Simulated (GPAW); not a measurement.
# Polarising 2H-MoSTe monolayer with a field along the normal

The dipole of the cell at several fields, atoms fixed. What does the strongest field give, and what length does the slope stand for?

How it was computed: GPAW 26.7.0, plane waves (400 eV), PAW setups, PBE, 9×9 mesh, a dipole layer in the vacuum; geometry relaxed without an applied field with GPAW. The cell's area is 9.79 Å², and e/ε0 = 180.95 V Å.

The runs, one held back:

| field (V/Å) | dipole (e Å) |
| --- | --- |
| −0.2 | −0.1407 |
| −0.1 | −0.1099 |
| −0.05 | −0.0945 |
| 0.05 | −0.0637 |
| 0.1 | −0.0483 |
| 0.2 | −0.0174 |
| 0.3 | ? |

Q: What is the dipole at 0.3 V/Å?

Worked answer. A line through the 6 points has the slope α = 0.308 e Å per V/Å and the intercept p₀ = −0.0791 e Å (r.m.s. residual 2.7e−05). At 0.3 V/Å it gives p = −0.0791 + 0.308 × 0.3 = 0.0134 e Å; the run gives 0.0135 e Å, so the response stays linear to 0.1 % of the induced part. Dividing by ε0 and the area: α/(ε0 A) = 0.308 × 180.95 / 9.79 = 5.70 Å, against 3.37 Å between the outer nuclei. For a gapped layer this length is t(1 − 1/ε), so it fixes ε only once a thickness t is chosen.

Caveats: This is the electronic response alone; ions that move would add to it in polar layers. No run was spin-polarised, so magnetic states weren't tested. Spin-orbit coupling is left out, which matters for the heavier atoms here. Layers with unlike faces were relaxed with their cell in a fully periodic cell without the dipole layer, so their atoms felt a small spurious field.

Wall times in the study that this comes from, which may hold more runs than are used here (GPAW, PBE, TeMoS, 3 atoms, k-mesh 9×9), all on 1 thread of Arm Neoverse V1, shared host:

| run | cutoff | runs | wall time |
| --- | --- | --- | --- |
| relaxation | 600 eV | 1 | 3.8 min |
| whole script | 400 eV | 8 | 16 to 46 s each |
